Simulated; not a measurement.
Entries from a set of simulations; values are calculated unless marked as measured.

## 1T-SnSSe bilayer (like faces together) in a perpendicular field

The cell holds 6 atoms: 2 Se, 2 Sn and 2 S. Cell: a = 3.749 Å, b = 3.749 Å, c = 26.955 Å, α = 90.0°, β = 90.0°, γ = 120.0°. Regions: layer 1: 1T-SnSSe, 3 atoms (1 Se, 1 Sn and 1 S); layer 2: 1T-SnSSe, 3 atoms (1 Se, 1 Sn and 1 S). Vacuum lies along c.

```yaml
method: plane-wave DFT, PBE-D3(BJ), built-in PAW (and 3 further levels or steps)
program: unnamed code
settings_of_one_run: cutoff 420 eV, 12×12×1 k-mesh, smearing width 0.02585 eV, 2 layers, stack 1T-SnSSe bilayer (like faces together)
cost: 11 runs, 4.9 min in all on 4 threads of Intel Xeon Platinum 8559C (Emerald Rapids), shared host (the runs of this entry)
notes: The program’s warnings: xc potential rough in thin density. Semilocal functionals give gaps that are too small, and excitons are not included. The field series itself is without spin-orbit coupling.
gap_without_field: 0.827 eV
ionisation_energy_upper_face: 5.96 eV
electron_affinity_upper_face: 5.13 eV
step_between_the_vacuum_levels: -0.0375 eV
equivalent_conductor_thickness_atoms_held: 10.3 Å
largest_split_over_2k_that_stays_linear_in_k_at_0p2_v_a: 0.245 eV Å
```

The induced dipole equals that of a perfect conductor 10.31 Å thick, while the outer atoms lie 8.95 Å apart; an out-of-plane ε follows only once a thickness t is chosen, by 1 − 1/ε = 10.31 Å / t. The two faces differ: the vacuum level above lies 0.04 eV lower than the one below.

[Logs are printed without paths, hosts, clocks, repeated set-up lines and the standing remarks that a program may print on its own settings, such as how far it seeks lower states.]

[Hosts, paths, dates, database ids (printed as entryN), source tags and the programs' standing remarks are cut or masked in the printed files.]

[Maps of the electrostatic potential energy from the program leave out the sawtooth potential of an applied field or a dipole correction, so their vacuum need not be flat; planar profiles and work functions include it.]
